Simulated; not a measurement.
# Hf(0001) + 1 layer Sc(0001) / 4.0 Å vacuum / Hf(0001) under bias

What do a few layers of another metal do to the tunnel current? Case: Hf(0001) + 1 layer Sc(0001) / 4.0 Å vacuum / Hf(0001).

Program: an electronic-structure code. Level of theory: plane-wave DFT, PBE, PAW files; density and current solved under bias between two reservoirs (Landauer), atoms on ideal sites; PAW set soft_1. Results are calculated unless marked as measured.

## 1. Starting point

The cell holds 21 atoms: 20 Hf and 1 Sc. Its edges and angles: a = 3.197 Å, b = 3.197 Å, c = 66.196 Å, α = 90.0°, β = 90.0°, γ = 120.0°. It derives from Hf and Sc. Regions: left lead, 11 atoms (10 Hf and 1 Sc); right lead, 10 atoms (10 Hf). Vacuum lies along c.

## 2. Current against voltage

The density is solved on a 7×7 mesh with one point along the slab's normal, since vacuum closes the cell; the transmission takes a finer 16×16 mesh, because tunnelling weighs small parts of the zone. The current is taken at 300 K, and the energy step of 0.036 eV resolves that Fermi function; the density is filled with the wider smearing of 0.1 eV, which the coarser mesh needs. The outer part of each lead acts as a reservoir. Both signs of the bias are run because the two electrodes differ.

Contents of input.yaml:

```yaml
crystal:
  lattice:
    - [3.1967, 0.0, 0.0]
    - [-1.59835, 2.7684234083, 0.0]
    - [0.0, 0.0, 66.1956371124]
  atoms:
    - { symbol: Hf, position: [0.3333333333, 0.6666666667, 0.1057471505] }
    - { symbol: Hf, position: [0.6666666667, 0.3333333333, 0.1439505746] }
    - { symbol: Hf, position: [0.3333333333, 0.6666666667, 0.1821539988] }
    - { symbol: Hf, position: [0.6666666667, 0.3333333333, 0.2203574229] }
    - { symbol: Hf, position: [0.3333333333, 0.6666666667, 0.258560847] }
    - { symbol: Hf, position: [0.6666666667, 0.3333333333, 0.2967642711] }
    - { symbol: Hf, position: [0.3333333333, 0.6666666667, 0.3349676953] }
    - { symbol: Hf, position: [0.6666666667, 0.3333333333, 0.3731711194] }
    - { symbol: Hf, position: [0.3333333333, 0.6666666667, 0.4113745435] }
    - { symbol: Hf, position: [0.6666666667, 0.3333333333, 0.4495779676] }
    - { symbol: Sc, position: [0.3333333333, 0.6666666667, 0.4899950892] }
    - { symbol: Hf, position: [0.3333333333, 0.6666666667, 0.5504220324] }
    - { symbol: Hf, position: [0.6666666667, 0.3333333333, 0.5886254565] }
    - { symbol: Hf, position: [0.3333333333, 0.6666666667, 0.6268288806] }
    - { symbol: Hf, position: [0.6666666667, 0.3333333333, 0.6650323047] }
    - { symbol: Hf, position: [0.3333333333, 0.6666666667, 0.7032357289] }
    - { symbol: Hf, position: [0.6666666667, 0.3333333333, 0.741439153] }
    - { symbol: Hf, position: [0.3333333333, 0.6666666667, 0.7796425771] }
    - { symbol: Hf, position: [0.6666666667, 0.3333333333, 0.8178460012] }
    - { symbol: Hf, position: [0.3333333333, 0.6666666667, 0.8560494254] }
    - { symbol: Hf, position: [0.6666666667, 0.3333333333, 0.8942528495] }
kpoints:
  mp_grid: { grid: [7, 7, 1] }
hamiltonian:
  xc: pbe
  pseudopotentials: { kind: paw, paw: { folder: soft_1 } }
scf:
  occupations: { method: fermi_dirac, width: 0.1 }
  max_iter: 80
output:
  current_voltage:
    leads: [[4, 6], [15, 17]]
    bias: [0.5, -0.5, 1.0, -1.0]
    kmesh: [16, 16]
    de: 0.036
    electrode_ends: [10, 11]
  write_potential: true
  write_density: true
  volumetric_format: npy
  elf: true
```

On the command line:

```console
> dft run input.yaml --threads 4 --pin off --max-ram 15360MiB --backend cpu --events-out ev --progress --plain --runs-dir out
```

Numbers of over 12 decimals in the logs are rounded to 6 here.

Output:

```text
Engine: dft, x86_64-unknown-linux-gnu
Pseudopotentials: kind: paw
Pseudopotential: Hf, paw, valence charge 26, recommended cutoff 420 eV (normal), soft_1/Hf.paw
Pseudopotential: Sc, paw, valence charge 11, recommended cutoff 420 eV (normal), soft_1/Sc.paw
Functional definition: PBE
  parameter kappa = 0.804
  parameter beta = 0.066725
  exchange = pbe_x(kappa = kappa, mu = beta*pi^2/3)
  correlation = pbe_c(beta = beta)
Crystal: 21 atoms, lattice volume = 585.819 Å³
Basis set: ecut = 420 eV, 11609 PW (Γ)
Bands: 319, of which v1, the nominal top of the filled ones, is band 266 counted from 1 (265 counted from 0)
Symmetry: 6 space group operations
Space group: P3m1 (ITA 156), of the structure as read, at distance tolerance 8.4e-5 Å
k-points: 8 of 49 (time reversal used)
Non-local potential: Hf, projectors of the file, l = 0: 3, l = 1: 2, l = 2: 2, l = 3: 3
Non-local potential: Sc, projectors of the file, l = 0: 3, l = 1: 2, l = 2: 3, l = 3: 1
PAW form: soft (Blöchl's): semilocal exchange-correlation on the pseudo side does not see the compensation charge
PAW one-centre angular grid: Hf, 590 points (default); XC on 64 Gauss nodes
PAW one-centre angular grid: Sc, 590 points (default); XC on 64 Gauss nodes
Initial density: superposition of atomic densities (neutral atoms: chi_scale 0, normalization atom)
Initial wavefunctions: pseudopotential atomic-orbital guess
Functional: x = pbe(κ = 0.804, μ = 0.219515), c = pbe(β = 0.066725)
SCF iter   1: F=—  HF=-316582.725178 eV  |F-HF|=—  |Δ(HF+E_count)|=         —  Δρ=3.69e-2  dr2=2.18e2  ethr=3.10e-3  ⟨swp⟩=6.6  Hψ=8147  notcnv=0  defer=45
preconditioner: auto → LDOS  [metal: Δε(μ)=0.014 eV  Ē_g=16.517 eV  σ=0.100 eV  W_gap=0.03  n_scr=242 (ndim 8)  ℏωp=33.9 eV  f_vac=0.171  D(μ)=25.78/eV (n_scr^D=268)  β→1.0]
SCF iter   2: F=—  HF=-316580.655389 eV  |F-HF|=—  |Δ(HF+E_count)|=    2.07e0  Δρ=2.81e-2  dr2=3.73e2  ethr=3.10e-3  ⟨swp⟩=3.5  Hψ=5504  notcnv=0  defer=71
SCF iter   3: F=—  HF=-316577.462972 eV  |F-HF|=—  |Δ(HF+E_count)|=    3.19e0  Δρ=8.38e-3  dr2=9.37e0  ethr=3.10e-3  ⟨swp⟩=4.0  Hψ=6544  notcnv=0  defer=63
SCF iter   4: F=—  HF=-316577.292916 eV  |F-HF|=—  |Δ(HF+E_count)|=   1.70e-1  Δρ=2.68e-3  dr2=2.70e0  ethr=1.76e-3  ⟨swp⟩=2.8  Hψ=3300  notcnv=0  defer=63
SCF iter   5: F=—  HF=-316577.285953 eV  |F-HF|=—  |Δ(HF+E_count)|=   6.96e-3  Δρ=1.25e-3  dr2=2.67e-2  ethr=5.09e-4  ⟨swp⟩=2.2  Hψ=3049  notcnv=0  defer=64
SCF iter   6: F=—  HF=-316577.281998 eV  |F-HF|=—  |Δ(HF+E_count)|=   3.96e-3  Δρ=3.81e-4  dr2=3.55e-2  ethr=5.02e-6  ⟨swp⟩=2.1  Hψ=4666  notcnv=0  defer=64
SCF iter   7: F=—  HF=-316577.282207 eV  |F-HF|=—  |Δ(HF+E_count)|=   2.09e-4  Δρ=2.00e-4  dr2=2.39e-3  ethr=5.02e-6  ⟨swp⟩=1.1  Hψ=2494  notcnv=0  defer=64
SCF iter   8: F=—  HF=-316577.282183 eV  |F-HF|=—  |Δ(HF+E_count)|=   2.32e-5  Δρ=7.54e-5  dr2=1.83e-3  ethr=4.50e-7  ⟨swp⟩=2.1  Hψ=4285  notcnv=0  defer=64
SCF iter   9: F=—  HF=-316577.282202 eV  |F-HF|=—  |Δ(HF+E_count)|=   1.85e-5  Δρ=4.72e-5  dr2=4.99e-4  ethr=3.45e-7  ⟨swp⟩=1.1  Hψ=2488  notcnv=0  defer=64
SCF iter  10: F=—  HF=-316577.282174 eV  |F-HF|=—  |Δ(HF+E_count)|=   2.82e-5  Δρ=1.74e-5  dr2=1.14e-4  ethr=9.39e-8  ⟨swp⟩=1.5  Hψ=2792  notcnv=0  defer=64
SCF iter  11: F=—  HF=-316577.282166 eV  |F-HF|=—  |Δ(HF+E_count)|=   7.34e-6  Δρ=5.55e-6  dr2=2.28e-6  ethr=2.15e-8  ⟨swp⟩=1.8  Hψ=2530  notcnv=0  defer=64
SCF iter  12: F=—  HF=-316577.281773 eV  |F-HF|=—  |Δ(HF+E_count)|=   3.93e-4  Δρ=2.89e-6  dr2=5.30e-7  ethr=4.30e-10  ⟨swp⟩=3.1  Hψ=5037  notcnv=0  defer=64
SCF iter  13: F=-316577.281773 eV  HF=-316577.281773 eV  |F-HF|=2.47e-8  |Δ(HF+E_count)|=   8.29e-8  Δρ=1.39e-6  dr2=3.51e-8  ethr=1.88e-11  ⟨swp⟩=13.8  Hψ=14342  notcnv=0
SCF 1 converged in 13 iterations: F = -316577.281773 eV  dr2 = 3.51e-8
  greatest PAW one-centre occupation: 0.999 electrons in one spin orbital (limit 2), on the Hf atom at site 0 (counted from 0), in its partial waves of l = 0
bias +0 V, iteration  1: dr2 1.83e-1 eV, mean Fermi level 13.4660 eV
bias +0 V, iteration  2: dr2 7.61e-3 eV, mean Fermi level 13.4654 eV
bias +0 V, iteration  3: dr2 1.42e-3 eV, mean Fermi level 13.4656 eV
bias +0 V, iteration  4: dr2 1.10e-4 eV, mean Fermi level 13.4665 eV
bias +0 V, iteration  5: dr2 8.99e-6 eV, mean Fermi level 13.4665 eV
bias +0 V, iteration  6: dr2 1.27e-6 eV, mean Fermi level 13.4666 eV
bias +0 V, iteration  7: dr2 2.54e-7 eV, mean Fermi level 13.4667 eV
bias +0 V, iteration  8: dr2 3.82e-8 eV, mean Fermi level 13.4667 eV
bias +0.5 V, iteration  1: dr2 4.03e2 eV, mean Fermi level 13.4323 eV
bias +0.5 V, iteration  2: dr2 1.90e1 eV, mean Fermi level 13.4599 eV
bias +0.5 V, iteration  3: dr2 2.91e0 eV, mean Fermi level 13.4633 eV
bias +0.5 V, iteration  4: dr2 5.02e-2 eV, mean Fermi level 13.4632 eV
bias +0.5 V, iteration  5: dr2 1.39e-3 eV, mean Fermi level 13.4634 eV
bias +0.5 V, iteration  6: dr2 7.33e-4 eV, mean Fermi level 13.4632 eV
bias +0.5 V, iteration  7: dr2 7.82e-5 eV, mean Fermi level 13.4634 eV
bias +0.5 V, iteration  8: dr2 3.82e-5 eV, mean Fermi level 13.4634 eV
bias +0.5 V, iteration  9: dr2 1.21e-5 eV, mean Fermi level 13.4634 eV
bias +0.5 V, iteration 10: dr2 1.43e-6 eV, mean Fermi level 13.4634 eV
bias +0.5 V, iteration 11: dr2 5.30e-8 eV, mean Fermi level 13.4634 eV
bias -0.5 V, iteration  1: dr2 2.63e0 eV, mean Fermi level 13.4806 eV
bias -0.5 V, iteration  2: dr2 5.91e-1 eV, mean Fermi level 13.4804 eV
bias -0.5 V, iteration  3: dr2 3.02e-2 eV, mean Fermi level 13.4806 eV
bias -0.5 V, iteration  4: dr2 1.48e-3 eV, mean Fermi level 13.4808 eV
bias -0.5 V, iteration  5: dr2 3.96e-4 eV, mean Fermi level 13.4805 eV
bias -0.5 V, iteration  6: dr2 4.49e-5 eV, mean Fermi level 13.4807 eV
bias -0.5 V, iteration  7: dr2 5.34e-6 eV, mean Fermi level 13.4807 eV
bias -0.5 V, iteration  8: dr2 6.85e-7 eV, mean Fermi level 13.4807 eV
bias -0.5 V, iteration  9: dr2 5.55e-8 eV, mean Fermi level 13.4807 eV
bias +1 V, iteration  1: dr2 1.25e1 eV, mean Fermi level 13.4590 eV
bias +1 V, iteration  2: dr2 1.18e0 eV, mean Fermi level 13.4567 eV
bias +1 V, iteration  3: dr2 1.64e-1 eV, mean Fermi level 13.4573 eV
bias +1 V, iteration  4: dr2 4.44e-2 eV, mean Fermi level 13.4562 eV
bias +1 V, iteration  5: dr2 3.63e-3 eV, mean Fermi level 13.4562 eV
bias +1 V, iteration  6: dr2 9.26e-4 eV, mean Fermi level 13.4564 eV
bias +1 V, iteration  7: dr2 2.89e-4 eV, mean Fermi level 13.4563 eV
bias +1 V, iteration  8: dr2 2.50e-5 eV, mean Fermi level 13.4564 eV
bias +1 V, iteration  9: dr2 3.14e-6 eV, mean Fermi level 13.4563 eV
bias +1 V, iteration 10: dr2 3.77e-7 eV, mean Fermi level 13.4563 eV
bias +1 V, iteration 11: dr2 1.27e-7 eV, mean Fermi level 13.4563 eV
bias +1 V, iteration 12: dr2 2.72e-8 eV, mean Fermi level 13.4563 eV
bias -1 V, iteration  1: dr2 1.41e0 eV, mean Fermi level 13.4797 eV
bias -1 V, iteration  2: dr2 4.42e-1 eV, mean Fermi level 13.4798 eV
bias -1 V, iteration  3: dr2 9.98e-2 eV, mean Fermi level 13.4825 eV
bias -1 V, iteration  4: dr2 7.09e-2 eV, mean Fermi level 13.4805 eV
bias -1 V, iteration  5: dr2 1.80e-2 eV, mean Fermi level 13.4806 eV
bias -1 V, iteration  6: dr2 3.39e-3 eV, mean Fermi level 13.4810 eV
bias -1 V, iteration  7: dr2 4.80e-4 eV, mean Fermi level 13.4811 eV
bias -1 V, iteration  8: dr2 3.33e-5 eV, mean Fermi level 13.4812 eV
bias -1 V, iteration  9: dr2 5.81e-6 eV, mean Fermi level 13.4811 eV
bias -1 V, iteration 10: dr2 8.49e-7 eV, mean Fermi level 13.4811 eV
bias -1 V, iteration 11: dr2 8.51e-8 eV, mean Fermi level 13.4811 eV
transmission: 111 of 1110 steps passed
transmission: 222 of 1110 steps passed
[...]
transmission: 1110 of 1110 steps passed
WARN: The output density's exchange-correlation potential varies sharply where the density is thin. Do not read a vacuum level from v_tot or v_xc, or from such a field of the output density. On a cell that repeats whose density bears no net charge and no dipole along the vacuum's axis use v_es (v_loc + v_h of the components); under efield.dipole_correction with no amplitude use v_es + v_field, which holds any externa [...]
SCF converged after 13 iterations
Free energy (F): -316577.281773 eV
Harris-Foulkes:  -316577.281773 eV  (|F-HF|=2.47e-8)
Internal energy: -316576.562759 eV  (E = F + TS)
E sigma→0 (E₀):  -316576.922266 eV
Entropy (-TS):   -0.719014 eV (-34.239 meV/atom)
Fermi energy:    13.472421 eV
--- Per-component energies (eV) ---
  E_band       = -2752.257318
  E_kinetic    = 8375.150325
  E_local      = -901826.332127  (includes V_loc(G=0)·N_el)
  E_nonlocal   = 1299.696564
  E_hartree    = 447960.392383
  E_xc         = -5412.034150
  E_vxc        = -5194.102725  (∫ρ·V_xc dr)
  E_paw        = -154916.555336  (= ΣΔE_a)
  E_vpaw       = -1327.455914  (= ΣTr[D̂ρ^β])
  E_aug_tail   = 0.001660  (compensation charges beyond the density's cutoff)
  E_ewald      = 287943.117920
  E_smearing   = -0.719014  (= −TS)
  E_closure    = -0.000000  (closes the sum)
  Σ components = -316577.281773   (vs F -316577.281773, Δ=0.00e0)
--- Band table (eV; the first three rows and the last of 8) ---
  k-point 0: bands = [... 262 lower, 14.4491, 14.4491, 14.4493, 14.4493, 14.4537, 14.4537, 14.4570, 14.4570, ... 49 higher]
  k-point 1: bands = [... 262 lower, 13.7343, 13.8368, 13.8970, 13.9121, 13.9898, 14.0410, 14.0961, 14.1830, ... 49 higher]
  k-point 2: bands = [... 262 lower, 12.9868, 13.0973, 13.3739, 13.3745, 13.4185, 13.8008, 13.8597, 13.8889, ... 49 higher]
  k-point 7: bands = [... 262 lower, 12.7382, 13.0040, 13.1209, 13.1567, 13.1744, 13.2565, 13.2978, 13.3435, ... 49 higher]
--- Current–voltage curve ---
  leads      : [4, 6] from 7.00 to 29.76 and [15, 17] from 36.44 to 59.20 Å, reservoirs outside 21.48 and 44.71
  electrodes : end at 32.44 and 36.44 Å
  density    : 394 bands, filled at a thermal energy of 1.000e-1 eV; current at 300 K
  bias (V)   current (A)   every other point   every other energy   edges, levels   drop (V)   electrons moved   misfit (meV)   iterations
        +0      0.0000e0            0.0000e0             0.0000e0        0.0000e0     +0.000            0.00e0           41.2   8
      +0.5     1.2375e-6           9.2289e-7            1.2412e-6       1.1007e-8     +0.431           1.16e-3           92.3   11
      -0.5    -2.0362e-6          -1.4829e-6           -2.0431e-6       1.8969e-8     -0.413           3.66e-3           63.6   9
        +1     3.6269e-6           1.8103e-6            3.6189e-6       2.7960e-8     +0.824           2.47e-3          154.5   12
        -1    -4.4645e-6          -2.9246e-6           -4.4486e-6       5.2200e-8     -0.815           5.60e-3           92.8   11
  At 0 V the conductance is 6.4729e-6 S, 7.3141e13 S/m².
```

It took 17 min on 4 threads of Intel Xeon Platinum 8559C (Emerald Rapids), shared host; peak memory 5.5 GiB.

This step gave:

```yaml
free_energy: -316577.2818 eV
energy_at_zero_smearing: -316576.9223 eV
fermi_energy: 13.47 eV
conductance_at_0_v: 7.31e13 S/m²
conductance_at_0_v_per_cell: 0.08354 G₀
current_at_0p5_v: 1.24e-6 A
voltage_drop_at_0p5_v: 0.4305 V
current_at_minus_0p5_v: -2.04e-6 A
voltage_drop_at_minus_0p5_v: -0.4131 V
current_at_1_v: 3.63e-6 A
voltage_drop_at_1_v: 0.8235 V
current_at_minus_1_v: -4.46e-6 A
voltage_drop_at_minus_1_v: -0.8145 V
cell_area: 8.850 Å²
i_v_at_the_lowest_positive_bias_per_cell: 0.03194 G₀
```

Cell area 8.850 Å². The current through one cell, I by bias:

```tsv
bias (V)	current through one cell, I (μA)
-1.000	-4.46
-0.500	-2.04
0.000	0
0.500	1.24
1.000	3.63
```

Curves for up to five of the biases; the window between the two Fermi levels is ±V/2. Transmission per spin, zone mean against energy, zero at the mean Fermi level; read off at these points:

```tsv
energy (eV)	0 V	0.5 V	-0.5 V	1 V	-1 V
-0.792	-	-	-	0.00466	0.00966
-0.684	-	-	-	0.0233	0.0532
-0.576	-	-	-	0.0342	0.0437
-0.468	-	0.0670	0.0289	0.0332	0.0762
-0.324	-	0.0246	0.0318	0.0643	0.0805
-0.216	0.0736	0.0342	0.0129	0.0444	0.0496
-0.108	0.0690	0.0278	0.0607	0.0712	0.0651
-0.036	0.0928	0.0301	0.0534	0.0372	0.0536
0.000	0.0838	0.0295	0.0631	0.0617	0.0363
0.108	0.0748	0.0320	0.0876	0.0667	0.0629
0.216	0.135	0.0517	0.0507	0.0522	0.0634
0.324	-	0.0396	0.0578	0.0203	0.0565
0.468	-	0.0752	0.149	0.0210	0.0457
0.576	-	-	-	0.0310	0.0436
0.684	-	-	-	0.0455	0.0736
0.792	-	-	-	0.0607	0.0895
```

Open channels of the leads at 0 V, zone mean against energy, zero at the Fermi level:

```tsv
energy (eV)	channels left	channels right
-0.288	0.539	0.539
-0.252	0.539	0.492
-0.216	0.633	0.633
-0.180	0.539	0.492
-0.144	0.562	0.562
-0.108	0.656	0.656
-0.072	0.656	0.656
-0.036	0.656	0.656
0.000	0.664	0.711
0.036	0.711	0.711
0.072	0.758	0.758
0.108	0.734	0.734
0.144	0.734	0.734
0.180	0.824	0.824
0.216	0.828	0.828
0.252	0.898	0.898
0.288	1.04	1.04
```

Hartree potential energy less that at 0 V, planar mean against z:

```tsv
z (Å)	0.5 V (eV)	-0.5 V (eV)	1 V (eV)	-1 V (eV)
0.0	-0.00691	0.0108	-0.0148	0.0107
2.5	0.130	-0.127	0.258	-0.263
5.0	0.247	-0.240	0.490	-0.490
7.5	0.248	-0.236	0.491	-0.486
10.0	0.246	-0.237	0.489	-0.486
12.5	0.245	-0.235	0.487	-0.482
15.0	0.242	-0.229	0.480	-0.473
17.5	0.237	-0.221	0.467	-0.454
20.0	0.231	-0.206	0.453	-0.422
22.5	0.214	-0.197	0.409	-0.394
25.0	0.204	-0.187	0.401	-0.357
27.5	0.192	-0.179	0.356	-0.328
30.0	0.114	-0.143	0.161	-0.234
32.5	0.113	-0.146	0.167	-0.173
35.0	-0.141	-0.0347	-0.203	-0.0728
37.5	-0.133	0.113	-0.225	0.278
40.0	-0.188	0.191	-0.350	0.387
42.5	-0.204	0.208	-0.376	0.413
45.0	-0.215	0.220	-0.408	0.428
47.5	-0.230	0.244	-0.451	0.473
50.0	-0.246	0.256	-0.488	0.497
52.5	-0.250	0.262	-0.503	0.510
55.0	-0.252	0.264	-0.508	0.514
57.5	-0.254	0.264	-0.512	0.515
60.0	-0.257	0.267	-0.517	0.521
62.5	-0.207	0.212	-0.412	0.411
65.0	-0.0725	0.0769	-0.145	0.142
```

Valence density in the ca plane at fractional y = 0.667, with atoms of Hf and Sc within 0.2 Å of it. It is the smooth field of the valence electrons, not physical close to the nuclei.

Ten steps, logarithmic in the rise over the least value, from '0' (0 e/Å³) to '9' (39 e/Å³), each cell a mean:
```
00012210000000000121100000000000000000000011
00012210000000000122100000000000000000000012
00011110001111000111000001100000000011100001
10000000013553100000000023431000000255410000
20000000126996200000000146652000001589731000
20000000126996200000000146652000001599731000
10000000014663100000000024431000001356410000
00001100001221000011000001100000000112100001
```
Columns run along c (16.0 Å, from fractional 0.35 to 0.59 of the cell), rows up along a (3.2 Å). Atoms in or near the plane, at fractional coordinates: Hf at (0.41, 0.33), Sc at (0.49, 0.33), Hf at (0.55, 0.33).

Electrostatic potential energy in the ca plane at fractional y = 0.667, with atoms of Hf and Sc within 0.2 Å of it. With pseudopotentials it is smooth inside the atoms' cores, unlike the true potential.

Values in eV, 5 rows by 16 columns, each cell a mean:
```
 13   0   6  13  12  13   1   5  15  12  15  17  15  11  14   4
 12   5   9   9   2  12   5   8  13   5  12  16  12   2  11   7
  7  13  13  -4 -16   6  13  14   5 -19   2  15   1 -17   0  14
  6  15  14  -7 -15   4  15  15   2 -22  -1  15  -1 -15  -3  15
 11   9  11   5  -7  10   9  11  11  -5   9  16   9  -8   7  10
```
Columns run along c (16.0 Å, from fractional 0.35 to 0.59 of the cell; values clipped at the 3rd and 97th percentile), rows up along a (3.2 Å). Atoms in or near the plane, at fractional coordinates: Hf at (0.41, 0.33), Sc at (0.49, 0.33), Hf at (0.55, 0.33).

ELF in the ca plane at fractional y = 0.667, with atoms of Hf and Sc within 0.2 Å of it. It is the smooth field of the valence electrons, not physical close to the nuclei.

Ten even steps from '0' (0.06) to '9' (0.86), each cell a mean:
```
43113211342112431132113432112344443212243112
43113311343223431133113542112344443222343113
12211112211221131111123201100134321122112211
12433334215874124333342036761012201478522443
32677775248998326777762165375001103899942687
42677775248998326777872274275001103899942687
12443344226885124433452047762012201588622553
12211112211321122111123102210023320123112211
```
Columns run along c (16.0 Å, from fractional 0.35 to 0.59 of the cell), rows up along a (3.2 Å). Atoms in or near the plane, at fractional coordinates: Hf at (0.41, 0.33), Sc at (0.49, 0.33), Hf at (0.55, 0.33).

The biased cycles converged, and the potential of a lead differs from one period to the next by at most 155 meV, more than the few hundredths of an eV wanted.

By hand: at 1 V the transmission averages 0.0475 per spin between −V/2 and V/2, so I ≈ G0 T V = 7.748×10⁻⁵ S × 0.0475 × 1 V = 3.7e-6 A, against 3.6e-6 A from the program's sum.

## 3. Differences of the sweep

This step: plane-wave DFT, PBE, PAW files; density and current solved under bias between two reservoirs (Landauer), differences of the sweep; PAW set soft_1.

dI/dV by differences against bias:

```tsv
bias (V)	dI/dV by differences (G0 a cell)
-0.750	0.0627
-0.250	0.0526
0.250	0.0319
0.750	0.0617
```

Rectification, by row:

```tsv
|V| (V)	I(+V) / |I(-V)|
0.5	0.6078
1	0.8124
```

## 4. Results

```yaml
conductance_at_0_v: 7.3e13 S/m²
current_density_at_minus_1_v: -5.04e13 A/m²
current_density_at_minus_0p5_v: -2.30e13 A/m²
current_density_at_0p5_v: 1.40e13 A/m²
current_density_at_1_v: 4.10e13 A/m²
voltage_drop_at_1_v: 0.824 V
```

**Reading.** The junction passes 4.1e13 A/m² at 1 V and has a conductance of 7.3e13 S/m² at 0 V. With 0.084 G0 per surface cell the junction lies between tunnelling and contact. 82.4 % of the bias falls between the cuts in the two leads at 1 V, the rest at the reservoirs. The conductance at 0 V is 2.6 times I/V at 0.5 V: the 0 V transmission averaged over ±0.25 eV is 0.082; the step from there to 0.032 is the change of the transmission under bias. The leads' potential fails to repeat by up to 155 meV, more than the few hundredths of an eV wanted. On every other k-point the current differs by up to 50 % (at 1 V), so these currents give the order of magnitude alone. Spin-orbit coupling is left out, which matters for Hf. Sc(0001) is compressed by 3.4 % in plane to fit Hf(0001).

[Logs are printed without paths, hosts, clocks, repeated set-up lines and the standing remarks that a program may print on its own settings, such as how far it seeks lower states.]

[Hosts, paths, dates, database ids (printed as entryN), source tags and the programs' standing remarks are cut or masked in the printed files.]
